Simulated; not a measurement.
# The perfect GaP wire along [110], 10 atoms a period, H-terminated

Wanted: the relaxed geometry and the bands of the GaP wire along [110], 10 atoms a period, H-terminated.

Calculated with an electronic-structure code; DFT PBE, plane waves, PAW; relaxation of a wire's period, in the first sound run; inputs show where later runs differ.

## Step 1: The starting structure

The cell holds 20 atoms: 10 H, 5 Ga and 5 P. Cell: a = 15.425 Å, b = 15.224 Å, c = 3.896 Å, α = 90.0°, β = 90.0°, γ = 90.0°. Vacuum lies along a and b. The structure's axis is c.

## Step 2: The relaxed wire

Band widths follow the bond lengths, so the wire is relaxed first. The atoms and the third cell vector are free; the box across stays fixed as vacuum. A Fermi-Dirac smearing is set since the result may be a metal. The pressure printed is a third of the stress's trace over the whole box, vacuum included; only the stress along the axis is relaxed.

Contents of input.yaml:

```yaml
crystal:
  lattice:
    - [15.425, 0.0, 0.0]
    - [0.0, 15.224, 0.0]
    - [0.0, 0.0, 3.8961583643]
  atoms:
    - { symbol: H, position: [0.304110046, 0.351292642, 0.0] }
    - { symbol: Ga, position: [0.36324868, 0.436031515, 0.0] }
    - { symbol: P, position: [0.631157918, 0.308070454, 0.0] }
    - { symbol: H, position: [0.684682124, 0.231376411, 0.0] }
    - { symbol: Ga, position: [0.720460997, 0.436031515, 0.0] }
    - { symbol: H, position: [0.220421394, 0.563992575, 0.299677272] }
    - { symbol: H, position: [0.779599631, 0.436031515, 0.331111951] }
    - { symbol: P, position: [0.452551759, 0.691953635, 0.5] }
    - { symbol: P, position: [0.452551759, 0.436031515, 0.5] }
    - { symbol: H, position: [0.482716205, 0.223331582, 0.5] }
    - { symbol: H, position: [0.506075966, 0.768647678, 0.5] }
    - { symbol: Ga, position: [0.541854839, 0.308070454, 0.5] }
    - { symbol: Ga, position: [0.541854839, 0.563992575, 0.5] }
    - { symbol: H, position: [0.779599631, 0.436031515, 0.668888049] }
    - { symbol: H, position: [0.220421394, 0.563992575, 0.700322728] }
    - { symbol: P, position: [0.2739456, 0.563992575, 0.0] }
    - { symbol: H, position: [0.304110046, 0.776692508, 0.0] }
    - { symbol: Ga, position: [0.36324868, 0.691953635, 0.0] }
    - { symbol: P, position: [0.631157918, 0.563992575, 0.0] }
    - { symbol: H, position: [0.684682124, 0.640686618, 0.0] }
kpoints:
  mp_grid: { grid: [1, 1, 21] }
scf:
  occupations: { method: fermi_dirac, width: 0.05 }
hamiltonian:
  xc: pbe
relax:
  cell: { fix: [a, b, alpha, beta, gamma] }
  max_steps: 45
  f_tol: 0.03
```

Command:

```
$ dft run input.yaml --threads 4 --pin off --max-ram 16384MiB --backend cpu --events-out ev --progress --plain --runs-dir out
```

Numbers of over 12 decimals in the logs are rounded to 6 here.

Output:

```text
Engine: dft, aarch64-unknown-linux-gnu
Pseudopotentials: kind: paw
Pseudopotential: H, paw, valence charge 1, recommended cutoff 420 eV (normal), H.paw
Pseudopotential: Ga, paw, valence charge 13, recommended cutoff 420 eV (normal), Ga.paw
Pseudopotential: P, paw, valence charge 5, recommended cutoff 420 eV (normal), P.paw
Functional definition: PBE
  parameter kappa = 0.804
  parameter beta = 0.066725
  exchange = pbe_x(kappa = kappa, mu = beta*pi^2/3)
  correlation = pbe_c(beta = beta)
Crystal: 20 atoms, lattice volume = 914.936 Å³
Basis set: ecut = 420 eV, 17969 PW (Γ), exchange–correlation on 216×216×54 points (8 copies of the dense FFT grid, shifted against one another)
Bands: 70, of which v1, the nominal top of the filled ones, is band 50 counted from 1 (49 counted from 0)
Symmetry: 2 space group operations
Space group: Pm (ITA 6), of the structure as read, at distance tolerance 9.7e-5 Å
k-points: 11 of 21
Non-local potential: H, projectors of the file, l = 0: 2, l = 1: 1
Non-local potential: Ga, projectors of the file, l = 0: 2, l = 1: 2, l = 2: 3, l = 3: 1
Non-local potential: P, projectors of the file, l = 0: 2, l = 1: 2, l = 2: 2
PAW form: soft (Blöchl's): semilocal exchange-correlation on the pseudo side does not see the compensation charge
PAW one-centre angular grid: H, 110 points (default); XC on 64 Gauss nodes
PAW one-centre angular grid: Ga, 590 points (default); XC on 64 Gauss nodes
PAW one-centre angular grid: P, 110 points (default); XC on 64 Gauss nodes
Initial density: superposition of atomic densities (neutral atoms: chi_scale 0, normalization atom), corrected by the library's trained network
Initial wavefunctions: pseudopotential atomic-orbital guess
Functional: x = pbe(κ = 0.804, μ = 0.219515), c = pbe(β = 0.066725)
SCF iter   1: F=—  HF=-22852.817614 eV  |F-HF|=—  |Δ(HF+E_count)|=         —  Δρ=3.82e-3  dr2=8.45e-1  ethr=1.77e-3  ⟨swp⟩=10.0  Hψ=4450  notcnv=0  defer=29
preconditioner: auto → Resta (q_TF=auto, 1.887 Å⁻¹)  ε∞=1.8  [insulator: Δε(μ)=1.136 eV  Ē_g=13.863 eV  σ=0.050 eV  W_gap=1.00  n_scr=110 (ndim 8)  ℏωp=12.3 eV  f_vac=0.641  D(μ)=0.00/eV (n_scr^D=0)  ε∞_Penn≈1.8  vacuum switching on, ρ_ref=1.4e-2 e/Å³]
SCF iter   2: F=—  HF=-22852.745783 eV  |F-HF|=—  |Δ(HF+E_count)|=   7.18e-2  Δρ=5.03e-3  dr2=1.91e0  ethr=8.45e-4  ⟨swp⟩=3.6  Hψ=1167  notcnv=0  defer=135  recentre
preconditioner: auto → LDOS  [metal: Δε(μ)=0.049 eV  Ē_g=13.766 eV  σ=0.050 eV  W_gap=0.24  n_scr=110 (ndim 8)  ℏωp=12.3 eV  f_vac=0.640  D(μ)=4.05/eV (n_scr^D=12)  β→1.0]
SCF iter   3: F=—  HF=-22852.667708 eV  |F-HF|=—  |Δ(HF+E_count)|=   7.81e-2  Δρ=2.29e-3  dr2=3.40e-1  ethr=8.45e-4  ⟨swp⟩=3.3  Hψ=1120  notcnv=0  defer=105
SCF iter   4: F=—  HF=-22852.601225 eV  |F-HF|=—  |Δ(HF+E_count)|=   6.65e-2  Δρ=8.52e-4  dr2=4.29e-2  ethr=3.40e-4  ⟨swp⟩=3.3  Hψ=1021  notcnv=0  defer=125
SCF iter   5: F=—  HF=-22852.596115 eV  |F-HF|=—  |Δ(HF+E_count)|=   5.11e-3  Δρ=5.79e-4  dr2=1.55e-2  ethr=4.29e-5  ⟨swp⟩=2.5  Hψ=952  notcnv=0  defer=122
SCF iter   6: F=—  HF=-22852.595035 eV  |F-HF|=—  |Δ(HF+E_count)|=   1.08e-3  Δρ=1.34e-4  dr2=7.98e-4  ethr=1.55e-5  ⟨swp⟩=2.0  Hψ=680  notcnv=0  defer=122
SCF iter   7: F=—  HF=-22852.594978 eV  |F-HF|=—  |Δ(HF+E_count)|=   5.70e-5  Δρ=6.94e-5  dr2=2.51e-4  ethr=7.98e-7  ⟨swp⟩=2.0  Hψ=868  notcnv=0  defer=122
SCF iter   8: F=—  HF=-22852.594963 eV  |F-HF|=—  |Δ(HF+E_count)|=   1.48e-5  Δρ=3.16e-5  dr2=1.30e-5  ethr=2.51e-7  ⟨swp⟩=1.7  Hψ=740  notcnv=0  defer=122
SCF iter   9: F=—  HF=-22852.594986 eV  |F-HF|=—  |Δ(HF+E_count)|=   2.29e-5  Δρ=1.54e-5  dr2=8.77e-6  ethr=1.30e-8  ⟨swp⟩=2.0  Hψ=1000  notcnv=0  defer=122
SCF iter  10: F=—  HF=-22852.594987 eV  |F-HF|=—  |Δ(HF+E_count)|=   1.28e-6  Δρ=7.64e-6  dr2=2.61e-6  ethr=8.77e-9  ⟨swp⟩=1.5  Hψ=686  notcnv=0  defer=122
SCF iter  11: F=—  HF=-22852.594987 eV  |F-HF|=—  |Δ(HF+E_count)|=   1.75e-7  Δρ=3.14e-6  dr2=4.05e-7  ethr=2.61e-9  ⟨swp⟩=2.1  Hψ=794  notcnv=0  defer=122
SCF iter  12: F=-22852.594987 eV  HF=-22852.594987 eV  |F-HF|=1.15e-8  |Δ(HF+E_count)|=   2.20e-8  Δρ=1.37e-6  dr2=2.85e-8  ethr=1.00e-10  ⟨swp⟩=5.0  Hψ=2397  notcnv=0
SCF 1 converged in 12 iterations: F = -22852.594987 eV  dr2 = 2.85e-8
  greatest PAW one-centre occupation: 0.994 electrons in one spin orbital (limit 2), on the Ga atom at site 12 (counted from 0), in its partial waves of l = 2
relax step   1: F+E_penalty+E_count = -22852.59498724 eV  Δ(F+E_penalty+E_count) = +0.000e0 eV  max|allowed force component| = 1.121e0 eV/Å  Δτ_max = 0.0000 Å  P = +0.232 GPa  Ω = 914.936 Å³  fix = [a, b, alpha, beta, gamma]  reactions: a -0.041, b -0.121 GPa; gamma +0.163 GPa/rad  (12 SCF iters, dr2 threshold 1.00e-7 eV, accepted)
Crystal: 20 atoms, lattice volume = 938.056 Å³
Basis set: ecut = 420 eV, 18333 PW (Γ), exchange–correlation on 216×216×54 points (8 copies of the dense FFT grid, shifted against one another)
Initial density: handed on by an earlier stage of this run
Initial wavefunctions: those handed on with the density
iter 1 solved again at ethr=6.07e-4 eV; its pass at ethr=3.10e-3 eV (dr2=6.07e-1 eV) is discarded
SCF iter   1: F=—  HF=-22853.440197 eV  |F-HF|=—  |Δ(HF+E_count)|=         —  Δρ=1.02e-2  dr2=6.25e-1  ethr=6.07e-4  ⟨swp⟩=4.5  Hψ=4509  notcnv=0  defer=1
preconditioner: auto → Resta (q_TF=auto, 1.879 Å⁻¹)  ε∞=1.8  [insulator: Δε(μ)=0.547 eV  Ē_g=13.813 eV  σ=0.050 eV  W_gap=0.99  n_scr=110 (ndim 8)  ℏωp=12.1 eV  f_vac=0.647  D(μ)=0.02/eV (n_scr^D=0)  ε∞_Penn≈1.8  vacuum switching on, ρ_ref=1.4e-2 e/Å³]
SCF iter   2: F=—  HF=-22853.333502 eV  |F-HF|=—  |Δ(HF+E_count)|=   1.07e-1  Δρ=4.85e-3  dr2=1.17e-1  ethr=6.07e-4  ⟨swp⟩=4.6  Hψ=1477  notcnv=0  defer=2
SCF iter   3: F=—  HF=-22853.328331 eV  |F-HF|=—  |Δ(HF+E_count)|=   5.17e-3  Δρ=1.29e-3  dr2=3.17e-2  ethr=1.17e-4  ⟨swp⟩=3.3  Hψ=1268  notcnv=0  defer=99
SCF iter   4: F=—  HF=-22853.322516 eV  |F-HF|=—  |Δ(HF+E_count)|=   5.82e-3  Δρ=2.85e-4  dr2=9.34e-4  ethr=3.17e-5  ⟨swp⟩=2.5  Hψ=946  notcnv=0  defer=115
SCF iter   5: F=—  HF=-22853.322583 eV  |F-HF|=—  |Δ(HF+E_count)|=   6.70e-5  Δρ=9.41e-5  dr2=1.50e-4  ethr=9.34e-7  ⟨swp⟩=2.1  Hψ=1295  notcnv=0  defer=118
SCF iter   6: F=—  HF=-22853.322574 eV  |F-HF|=—  |Δ(HF+E_count)|=   8.80e-6  Δρ=3.30e-5  dr2=1.80e-5  ethr=1.50e-7  ⟨swp⟩=2.0  Hψ=1193  notcnv=0  defer=118
SCF iter   7: F=-22853.322576 eV  HF=-22853.322576 eV  |F-HF|=5.33e-7  |Δ(HF+E_count)|=   1.61e-6  Δρ=1.04e-5  dr2=9.97e-7  ethr=2.00e-9  ⟨swp⟩=3.1  Hψ=2961  notcnv=0
SCF 2 converged in 7 iterations: F = -22853.322576 eV  dr2 = 9.97e-7
[...]
relax step   7: F+E_penalty+E_count = -22853.37934570 eV  Δ(F+E_penalty+E_count) = +4.326e-3 eV  max|allowed force component| = 1.131e-1 eV/Å  Δτ_max = 0.0491 Å  P = +0.005 GPa  Ω = 950.130 Å³  energy of the carried Pulay correction = -6.352e-3 eV  fix = [a, b, alpha, beta, gamma]  (7 SCF iters, dr2 threshold 1.57e-7 eV, rejected (line search))
[...]
relax step   8: F+E_penalty+E_count = -22853.38452021 eV  Δ(F+E_penalty+E_count) = -8.482e-4 eV  max|allowed force component| = 5.320e-3 eV/Å  Δτ_max = 0.0246 Å  P = -0.006 GPa  Ω = 950.509 Å³  energy of the carried Pulay correction = -6.419e-3 eV  fix = [a, b, alpha, beta, gamma]  reactions: a -0.009, b -0.011 GPa; gamma +0.002 GPa/rad  (9 SCF iters, accepted)
Basis set: ecut = 420 eV, 18601 PW (Γ), exchange–correlation on 216×216×60 points (8 copies of the dense FFT grid, shifted against one another)
Initial wavefunctions: pseudopotential atomic-orbital guess (no wavefunctions were taken with the density)
iter 1 solved again at ethr=1.63e-6 eV; its pass at ethr=3.10e-3 eV (dr2=1.63e-3 eV) is discarded
SCF iter   1: F=—  HF=-22853.363622 eV  |F-HF|=—  |Δ(HF+E_count)|=         —  Δρ=2.77e-4  dr2=2.04e-5  ethr=1.63e-6  ⟨swp⟩=4.8  Hψ=6048  notcnv=0
preconditioner: auto → Resta (q_TF=auto, 1.875 Å⁻¹)  ε∞=1.8  [insulator: Δε(μ)=0.751 eV  Ē_g=13.819 eV  σ=0.050 eV  W_gap=1.00  n_scr=110 (ndim 8)  ℏωp=12.0 eV  f_vac=0.645  D(μ)=0.00/eV (n_scr^D=0)  ε∞_Penn≈1.8  vacuum switching on, ρ_ref=1.4e-2 e/Å³]
SCF iter   2: F=—  HF=-22853.382997 eV  |F-HF|=—  |Δ(HF+E_count)|=   1.94e-2  Δρ=1.40e-4  dr2=6.51e-6  ethr=2.04e-8  ⟨swp⟩=3.3  Hψ=1772  notcnv=0
SCF iter   3: F=—  HF=-22853.391627 eV  |F-HF|=—  |Δ(HF+E_count)|=   8.63e-3  Δρ=3.45e-5  dr2=1.77e-6  ethr=6.51e-9  ⟨swp⟩=3.5  Hψ=1757  notcnv=0
SCF iter   4: F=—  HF=-22853.392473 eV  |F-HF|=—  |Δ(HF+E_count)|=   8.46e-4  Δρ=3.06e-6  dr2=7.32e-8  ethr=1.77e-9  ⟨swp⟩=2.6  Hψ=1439  notcnv=0  defer=4
SCF iter   5: F=—  HF=-22853.392480 eV  |F-HF|=—  |Δ(HF+E_count)|=   7.05e-6  Δρ=1.13e-6  dr2=1.13e-8  ethr=7.32e-11  ⟨swp⟩=2.4  Hψ=986  notcnv=0  defer=4
SCF iter   6: F=—  HF=-22853.392482 eV  |F-HF|=—  |Δ(HF+E_count)|=   1.56e-6  Δρ=3.58e-7  dr2=2.87e-9  ethr=1.13e-11  ⟨swp⟩=2.4  Hψ=1202  notcnv=0  defer=4
SCF iter   7: F=—  HF=-22853.392482 eV  |F-HF|=—  |Δ(HF+E_count)|=   1.40e-7  Δρ=1.07e-7  dr2=2.21e-10  ethr=2.87e-12  ⟨swp⟩=2.2  Hψ=1200  notcnv=0  defer=4
SCF iter   8: F=-22853.392482 eV  HF=-22853.392482 eV  |F-HF|=2.11e-10  |Δ(HF+E_count)|=  1.46e-10  Δρ=4.80e-8  dr2=2.33e-11  ethr=1.00e-12  ⟨swp⟩=5.0  Hψ=2251  notcnv=0
SCF 9 converged in 8 iterations: F = -22853.392482 eV  dr2 = 2.33e-11
relax step   9: F+E_penalty+E_count = -22853.39248189 eV  Δ(F+E_penalty+E_count) = -7.962e-3 eV  max|allowed force component| = 4.811e-3 eV/Å  Δτ_max = 0.0000 Å  P = -0.000 GPa  Ω = 950.509 Å³  fix = [a, b, alpha, beta, gamma]  reactions: a -0.007, b -0.008 GPa; gamma +0.002 GPa/rad  stress off target by 1.45e-2 GPa on what of the cell is left free  SCF on the basis re-selected at this cell (its energy is not comparable with the rows above)  (8 SCF iters)
basis re-selected at this cell: Δ(F+E_penalty+E_count) = -7.962e-3 eV, ΔP = +0.006 GPa vs the last step (what re-selecting the basis moved, of the pressure what is left beyond the Pulay correction that the steps carried, after the strain that the cell walked since its last selection, with what the two solves' SCF thresholds leave and, on support functions, any second-order correction that the steps lacked; it is no measure of the basis error at this ecutwfc). The dense FFT grid was sized anew with the basis: this SCF ran on 108×108×30 points, the steps before it on 108×108×27, so part of this shift can come from that change (see relax.cell in the input reference). [rest of the remark cut]
SCF converged after 8 iterations
Free energy (F): -22853.392482 eV
Harris-Foulkes:  -22853.392482 eV  (|F-HF|=2.11e-10)
Internal energy: -22853.392425 eV  (E = F + TS)
E sigma→0 (E₀):  -22853.392454 eV
Entropy (-TS):   -0.000057 eV (-0.003 meV/atom)
Fermi energy:    -0.835833 eV
--- Per-component energies (eV) ---
  E_band       = -1171.066688
  E_kinetic    = 1058.279096
  E_local      = -35520.700594  (includes V_loc(G=0)·N_el)
  E_nonlocal   = 2306.072667
  E_hartree    = 16892.273251
  E_xc         = -738.393776
  E_vxc        = -703.310069  (∫ρ·V_xc dr)
  E_paw        = -12793.777315  (= ΣΔE_a)
  E_vpaw       = -2095.941795  (= ΣTr[D̂ρ^β])
  E_aug_tail   = -0.012553  (compensation charges beyond the density's cutoff)
  E_ewald      = 5942.866798
  E_smearing   = -0.000057  (= −TS)
  E_closure    = 0.000000  (closes the sum)
  Σ components = -22853.392482   (vs F -22853.392482, Δ=0.00e0)
--- Forces (eV/Å), atoms counted from 1 ---
  atom   1  H      0.00048056     0.00194766     0.00000000
  atom   2  Ga    -0.00225240    -0.00172158    -0.00000000
  atom   3  P     -0.00013793     0.00265910    -0.00000000
  atom   4  H      0.00097732     0.00300256     0.00000000
  atom   5  Ga     0.00291865     0.00377000     0.00000000
  atom   6  H      0.00054212    -0.00099699    -0.00015806
  atom   7  H     -0.00129687    -0.00003085    -0.00135206
  atom   8  P     -0.00445395    -0.00130476    -0.00000000
  atom   9  P      0.00145961    -0.00204770     0.00000000
  atom  10  H      0.00120734    -0.00001900     0.00000000
  atom  11  H      0.00098514    -0.00195438     0.00000000
  atom  12  Ga     0.00181186    -0.00406423     0.00000000
  atom  13  Ga    -0.00213859     0.00381157    -0.00000000
  atom  14  H     -0.00129687    -0.00003085     0.00135206
  atom  15  H      0.00054212    -0.00099699     0.00015806
  atom  16  P      0.00128680    -0.00060211     0.00000000
  atom  17  H     -0.00147114     0.00027639    -0.00000000
  atom  18  Ga     0.00150105     0.00279038     0.00000000
  atom  19  P      0.00242672    -0.00481060     0.00000000
  atom  20  H     -0.00309267     0.00032180    -0.00000000
  max |Σ_I F_I| component: 1.13e-6 eV/Å
--- Stress (GPa, compression-positive) ---
       -0.006691      -0.002441       0.000000
       -0.002441      -0.008328       0.000000
        0.000000       0.000000       0.014528
  P = ⅓ Tr σ = -0.0002 GPa (-0.002 kbar)
--- Relaxed structure (8 steps of the walk, 7 accepted, 1 SCFs on fresh bases) ---
  F+E_penalty+E_count = -22853.39248189 eV   max|allowed force component| = 4.811e-3 eV/Å   (the final SCF, on the basis selected at the relaxed cell)
  cell:  # Å, volume = 950.5093 Å³
    - [15.425, 0, 0]
    - [0, 15.224, 0]
    - [0, 0, 4.047645]
  atoms:
    - { symbol: H, position: [0.296941, 0.348124, -2.028340287951874e-18] }
    - { symbol: Ga, position: [0.366069, 0.423108, -6.2601706875874576e-18] }
    - { symbol: P, position: [0.627213, 0.320012, 4.526268956017154e-18] }
    - { symbol: H, position: [0.678075, 0.241792, 3.864296329019729e-18] }
    - { symbol: Ga, position: [0.732135, 0.437216, -1.3997064593729116e-19] }
    - { symbol: H, position: [0.227122, 0.566999, 0.260593] }
    - { symbol: H, position: [0.783573, 0.442515, 0.324252] }
    - { symbol: P, position: [0.447533, 0.686257, 0.5] }
    - { symbol: P, position: [0.450535, 0.432116, 0.5] }
    - { symbol: H, position: [0.486051, 0.217653, 0.5] }
    - { symbol: H, position: [0.503389, 0.760771, 0.5] }
    - { symbol: Ga, position: [0.542583, 0.303249, 0.5] }
    - { symbol: Ga, position: [0.539905, 0.558498, 0.5] }
    - { symbol: H, position: [0.783573, 0.442515, 0.675748] }
    - { symbol: H, position: [0.227122, 0.566999, 0.739407] }
    - { symbol: P, position: [0.288641, 0.564130, -5.942418504007579e-19] }
    - { symbol: H, position: [0.302001, 0.784873, 2.894863358114368e-18] }
    - { symbol: Ga, position: [0.363229, 0.703280, 4.259771140532543e-18] }
    - { symbol: P, position: [0.624166, 0.554978, -4.564607041806544e-18] }
    - { symbol: H, position: [0.668598, 0.637112, -2.2047889313771316e-18] }
```

Elapsed: 3.1 min, on 4 threads of Arm Neoverse V1, shared host; peak memory 1.9 GiB; 12 min of CPU time.

Relaxation path:

| step | energy less that of the first step (eV) | largest force component (eV/Å) | pressure (GPa) | volume (Å³) |
| --- | --- | --- | --- | --- |
| 1 | 0.0000 | 1.1211 | 0.23 | 914.94 |
| 2 | -0.7276 | 0.5377 | 0.05 | 938.06 |
| 3 | -0.7756 | 0.1791 | -0.05 | 949.84 |
| 4 | -0.7828 | 0.0357 | -0.01 | 951.28 |
| 5 | -0.7859 | 0.0682 | 0.00 | 951.16 |
| 6 | -0.7887 | 0.0502 | -0.01 | 950.57 |
| 7 | -0.7844 | 0.1131 | 0.01 | 950.13 |
| 8 | -0.7895 | 0.0053 | -0.01 | 950.51 |
| 9* | -0.7975 | 0.0048 | 0.00 | 950.51 |

Relaxation steps marked * repeat the geometry before them on a plane-wave basis chosen anew for their cell, so energy and pressure can jump there. Relaxation step 7 was tried and not accepted.

The run keeps the 2 symmetry operations that it works with, so distortions that break them were not tested.

| cell as run | before | after | change |
| --- | --- | --- | --- |
| c (Å) | 3.896 | 4.048 | +3.9 % |

The atoms that moved most (Å, along periodic axes as changes of fractional coordinates times the final cell, across vacuum about the mean position):

| atom | dx | dy | dz | length |
| --- | --- | --- | --- | --- |
| H20 | -0.248 | -0.054 | 0.000 | 0.254 |
| P16 | 0.227 | 0.002 | 0.000 | 0.227 |
| Ga2 | 0.044 | -0.197 | 0.000 | 0.201 |
| H15 | 0.103 | 0.046 | 0.158 | 0.194 |
| H6 | 0.103 | 0.046 | -0.158 | 0.194 |
| P3 | -0.061 | 0.182 | 0.000 | 0.192 |
| H4 | -0.102 | 0.159 | 0.000 | 0.188 |
| Ga5 | 0.180 | 0.018 | 0.000 | 0.181 |

This step gave:

| Property | Result |
| --- | --- |
| cell length along the wire | 4.048 Å |

The cell's length comes to 4.048 Å with spin left out.

(Part 1 of 3 ends here.)

[Logs are printed without paths, hosts, clocks, repeated set-up lines and the standing remarks that a program may print on its own settings, such as how far it seeks lower states.]

[Hosts, paths, dates, database ids (printed as entryN), source tags and the programs' standing remarks are cut or masked in the printed files.]
